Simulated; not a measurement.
# WS2/WSe2 (van der Waals superlattice) (P3m1): band gap by G0W0 on PBEsol, part 3 of 3

How far does one-shot GW move the PBEsol gap of WS2/WSe2 (van der Waals superlattice) (P3m1)?

PBEsol, then G0W0 on it, plane waves, PAW. Known limits of the many-body steps: finite bands, screening cutoff and k mesh; no spin-orbit coupling in G0W0.

So far. Step 3 (Bands along the symmetry lines): Over mesh and path the gap is 0.685 eV, from k = Γ to k = (0.167, 0.167, 0.000). The least direct gap found is 1.148 eV, at k = (0.333, 0.333, 0.000). The pressure in this cell is 4 GPa; the cell is kept. Step 4 (G0W0 on the 9×9×2 mesh): Over 17 of 24 irreducible mesh points the G0W0 gap is 1.164 eV, from k = Γ to k = (0.111, 0.222, 0.000). The PBEsol gap of this run on the mesh is 0.807 eV. The relaxed cell has a = 3.170, c = 12.098 Å (conventional setting).

In doubt: masses and optical values from hybrid runs of this build are listed as unsure (in some of the runs), which bears on the screening that GW takes from such a start.

## (5) Spin-orbit coupling in PBEsol

This run has two-component orbitals with spin-orbit coupling.

This step: DFT, PBEsol with spin-orbit coupling, plane waves, PAW; PAW set soft_1.

Input file input.yaml:

```yaml
crystal:
  lattice:
    - [3.1704869333, 0.0, 0.0]
    - [-1.5852434667, 2.7457222266, 0.0]
    - [0.0, 0.0, 12.0980131729]
  atoms:
    - { symbol: W, position: [0.3333333333, 0.6666666667, 0.245847943] }
    - { symbol: S, position: [0.6666666667, 0.3333333333, 0.3741649112] }
    - { symbol: S, position: [0.6666666667, 0.3333333333, 0.1175302787] }
    - { symbol: W, position: [0.6666666667, 0.3333333333, 0.7462670013] }
    - { symbol: Se, position: [0.3333333333, 0.6666666667, 0.887178422] }
    - { symbol: Se, position: [0.3333333333, 0.6666666667, 0.605352138] }
kpoints:
  mp_grid: { grid: [12, 12, 2] }
  band_path:
    path:
      - [0.0, 0.0, 0.0]
      - [0.5, 0.0, 0.0]
      - [0.33333333, 0.33333333, 0.0]
      - [0.0, 0.0, 0.5]
      - [0.5, 0.0, 0.5]
      - [0.33333333, 0.33333333, 0.5]
      - [0.1666666667, 0.1666666667, 0.0]
    npoints: 1
hamiltonian:
  xc: pbesol
  pseudopotentials: { kind: paw_fr, paw: { folder: soft_1 }, xc_functional: pbe }
scf:
  occupations: { method: fermi_dirac, width: 0.02 }
  n_extra_bands: 12
magnetization:
  noncollinear: true
  spin_orbit: true
output:
  eigenvalues: true
  forces: true
  stress: true
```

Run with:

```console
$ dft run input.yaml --threads 3 --pin off --max-ram 92160MiB --backend cuda --events-out ev --progress --plain --runs-dir out --devices 1 --max-vram 13GiB
```

Numbers of over 12 decimals in the logs are rounded to 6 here.

The log of the run:

```text
[...]
GPUs: using 1 of 1 available (devices: 1).
[...]
non-collinear run that drives no moment, with spin-orbit: no starting moment large enough to seed its density (crystal.atoms[].spin), no starting occupations that ask for one, no magnetisation constraint and no magnetic field, so the semilocal B_xc is pinned to zero
[...]
GPU FFT provider: cuFFT
GPU libraries: cuBLAS 13.8.2, cuFFT 12.4.0, cuSOLVER 12.3.4
Crystal: 6 atoms, lattice volume = 105.317 Å³
Basis set: ecut = 420 eV, 2045 PW (Γ), exchange–correlation on 48×48×162 points (8 copies of the dense FFT grid, shifted against one another)
Bands: 84, of which v1, the nominal top of the filled ones, is band 72 counted from 1 (71 counted from 0)
Symmetry: 6 space group operations + 6 with time reversal
[...]
k-points: 38 of 288 (time reversal used)
Projection manifold: j_resolved (fully-relativistic pseudo-atomic orbitals)
[...]
GPU buffer pool allocated for 46656 grid points (all kernels)
[...]
SCF iter   1: F=—  HF=-33187.503803 eV  |F-HF|=—  |Δ(HF+E_count)|=         —  Δρ=4.19e-2  dr2=5.52e0  dr2_m=0.00e0 (ungated)  ethr=3.10e-3  |M|=0.00e0 ∫|m|=0.00e0 μB  |m|>n=0.0e0 m-floor=0.0e0 τ_xc=0.0e0  β_m=0.30  ⟨swp⟩=7.7  Hψ=15894  notcnv=0
[...]
spin=Noncollinear: Resta preconditioning applied to the charge; magnetization (m_x, m_y, m_z) channels mix plain (no charge-response kernel on spin).
[...]
Absolute magnetization: 0.0000 μB (∫|m|)
  site 0: m = (+0.0000, +0.0000, +0.0000) μB, |m| = 0.0000 μB  (R = 0.99 Å)
  site 1: m = (+0.0000, +0.0000, +0.0000) μB, |m| = 0.0000 μB  (R = 0.99 Å)
  site 2: m = (+0.0000, +0.0000, +0.0000) μB, |m| = 0.0000 μB  (R = 0.99 Å)
  site 3: m = (+0.0000, +0.0000, +0.0000) μB, |m| = 0.0000 μB  (R = 1.03 Å)
  site 4: m = (+0.0000, +0.0000, +0.0000) μB, |m| = 0.0000 μB  (R = 1.03 Å)
  site 5: m = (+0.0000, +0.0000, +0.0000) μB, |m| = 0.0000 μB  (R = 1.03 Å)
Free energy (F): -33186.303088 eV
[...]
Internal energy: -33186.303088 eV  (E = F + TS)
E sigma→0 (E₀):  -33186.303088 eV
Fermi energy:    13.879742 eV
[...]
--- Forces (eV/Å), atoms counted from 1 ---
  atom   1  W      0.00000000     0.00000000     0.00321509
  atom   2  S     -0.00000000    -0.00000000    -0.00957800
  atom   3  S      0.00000000    -0.00000000     0.01650842
  atom   4  W     -0.00000000    -0.00000000    -0.00346771
  atom   5  Se     0.00000000     0.00000000    -0.00507072
  atom   6  Se     0.00000000     0.00000000    -0.00161470
  max |Σ_I F_I| component: 7.63e-6 eV/Å
--- Stress (GPa, compression-positive) ---
        4.090002       0.000000      -0.000000
        0.000000       4.090002      -0.000000
       -0.000000      -0.000000       4.295038
  P = ⅓ Tr σ = 4.1583 GPa (41.583 kbar)
--- Band table (eV; the first three rows and the last of 38) ---
  k-point 0: bands = [... 68 lower, 12.5489, 12.5489, 13.5926, 13.5926, 15.4374, 15.4374, 15.4844, 15.4844, ... 8 higher]
  k-point 1: bands = [... 68 lower, 13.3026, 13.3026, 13.3697, 13.3697, 15.4353, 15.4353, 15.4912, 15.4912, ... 8 higher]
  k-point 2: bands = [... 68 lower, 12.7140, 12.7152, 13.3263, 13.3272, 15.3588, 15.3590, 15.5239, 15.5241, ... 8 higher]
  k-point 37: bands = [... 68 lower, 12.3527, 12.7667, 12.9829, 13.3664, 14.3897, 14.4169, 15.2323, 15.3830, ... 8 higher]
[key lines of the parts left out:]
SCF converged after 10 iterations
Magnetization: |M| = 0.0000 μB,  M = (+0.0000, +0.0000, +0.0000) μB
```

Run time: 19 s. Hardware: 1 × NVIDIA H100 80GB HBM3 (shared by 6 runs) with 3 threads of AMD EPYC 7R13 (Zen 3), shared host; peak memory 1.1 GiB; 43 s of CPU time.

Numbers from this step:

* pressure: 4.158 GPa
* gap: 0.5971 eV
* valence top at: Γ
* conduction bottom at: k = (0.167, 0.167, 0.000)
* least direct gap: 0.9036 eV

Over mesh and listed points the gap is 0.597 eV, from k = Γ to k = (0.167, 0.167, 0.000). The least direct gap found is 0.904 eV, at k = (0.333, 0.333, 0.000). The pressure in this cell is 4 GPa; the cell is kept. PBEsol+SOC against PBEsol: 0.597 − 0.685 = −0.088 eV, with the same mesh, set of files (read in its fully relativistic form for the spin-orbit run) and cutoff, and both edges at the same k points. The spin-orbit run sees mesh and listed points alone, so its gap is an upper bound: the coupling can move an edge off these points, the more so as this crystal has no centre of inversion, and the change over the zone, its sign included where it is small, is not known.

## (6) Side by side

Each gap is the least one over the points named; times are wall times on shared hosts, not benchmarks. A G0W0 time includes the run's own self-consistent start. Runs with listed points see these and the mesh alone, so an edge that moves elsewhere is missed. Rows marked * are further runs, not shown as steps, whose inputs differ from the G0W0 step on the same start in the columns given; solver thresholds can differ too.

```
       level     mesh       files, cutoff  bands summed, screening                            points  gap (eV)  valence top      conduction bottom  least direct gap (eV)   time
      PBEsol  12×12×2  soft_1 PAW, 420 eV                        -                     mesh and path     0.685            Γ  (0.167, 0.167, 0.000)                  1.148  9.6 s
  PBEsol+SOC  12×12×2  soft_1 PAW, 420 eV                        -            mesh and listed points     0.597            Γ  (0.167, 0.167, 0.000)                  0.904   19 s
G0W0@PBEsol*    9×9×2  soft_1 PAW, 420 eV               147, 60 eV  17 of 24 irreducible mesh points     1.064            Γ  (0.111, 0.222, 0.000)                  1.619   75 s
 G0W0@PBEsol    9×9×2  soft_1 PAW, 420 eV              475, 150 eV  17 of 24 irreducible mesh points     1.164            Γ  (0.111, 0.222, 0.000)                  1.591  100 s
```

## (7) Results

```json
{
 "PBEsol gap over mesh and path": "0.685 eV, from k = Γ to k = (0.167, 0.167, 0.000)",
 "G0W0@PBEsol gap over 17 of 24 irreducible mesh points": "1.164 eV, from k = Γ to k = (0.111, 0.222, 0.000)",
 "PBEsol+SOC gap over mesh and listed points": "0.597 eV",
 "GW settings": "9×9×2 mesh, 439 empty bands, screening to 150 eV, PAW set soft_1 files",
 "known limits": "finite bands, screening cutoff and k mesh; no spin-orbit coupling in G0W0"
}
```

**Reading.** Over 17 of 24 irreducible mesh points the G0W0 gap is 1.164 eV, from k = Γ to k = (0.111, 0.222, 0.000). The PBEsol gap of this run on the mesh is 0.807 eV. The two states that bound the G0W0 gap lie that far apart at the start, so the correction of the gap is 1.164 − 0.807 = +0.357 eV. The valence state moves by 13.399 − 13.543 = −0.144 eV and the conduction state by 14.562 − 14.350 = +0.212 eV, on the run's own scale; with 147 bands the edge states move by +0.405 and +0.662 eV, so the split between the edges depends on the bands and cutoff. Over mesh and path, PBEsol puts the conduction bottom at k = (0.167, 0.167, 0.000), where no G0W0 correction was computed. The G0W0 gap over the whole zone is therefore not known from this run; at its settings it can only be equal to or under the 1.164 eV found, and no correction is carried over from another point. For the start itself the gap is 0.685 eV over mesh and path and 0.807 eV on the mesh of the G0W0 run, in runs that differ in mesh (12×12×2 and 9×9×2). From 147 bands and 60 eV to 475 bands and 150 eV the gap moves by 1.164 − 1.064 = +0.100 eV; bands and screening cutoff rise together, so their parts are not told apart. Two runs can't test a law of convergence, so the limit is not known. G0W0 on other starts in this series, not shown as steps and not all at these settings: 1.297 eV on HSE06 (9×9×2, soft_1 PAW, 240 bands, 90 eV). PBEsol+SOC against PBEsol: 0.597 − 0.685 = −0.088 eV, with the same mesh, set of files (read in its fully relativistic form for the spin-orbit run) and cutoff, and both edges at the same k points. The spin-orbit run sees mesh and listed points alone, so its gap is an upper bound: the coupling can move an edge off these points, the more so as this crystal has no centre of inversion, and the change over the zone, its sign included where it is small, is not known. What spin-orbit coupling does to the G0W0 levels was not computed, so no sum with the G0W0 gap is formed. The G0W0 runs are scalar-relativistic. No pair of G0W0 runs that differ in the mesh alone is shown (9×9×2 is a supercell whose nearest images lie 24 Å apart), so the error from the mesh is not known here. G0W0 is shown with one set of atomic data (soft_1 PAW), so the error from the files is not known here.

[Paths, hosts, dates, memory and timing lines, banners, echoed tables and standing remarks are left out of the program output.]

[Logs are printed without paths, hosts, clocks, repeated set-up lines and the standing remarks that a program may print on its own settings, such as how far it seeks lower states.]

[Runs of the session that timed out or met a known fault of the program may be left out.]

[Cells called generated may have been cut or substituted from an entry of the Crystallography Open Database or the Materials Project.]

[Hosts, paths, dates, database ids (printed as entryN), source tags and the programs' standing remarks are cut or masked in the printed files.]

[Where an RPA ε∞ is given, it is that of the G0W0 mesh and is not shown converged in it. Names of k-points follow the symmetry that the program found, which can be lower than the space group named. Band edges on a path are those of the sampled points; other points can move an edge, and change direct to indirect where valleys lie close.]

[Hybrid gaps are those of their k-mesh and are not shown converged in it.]
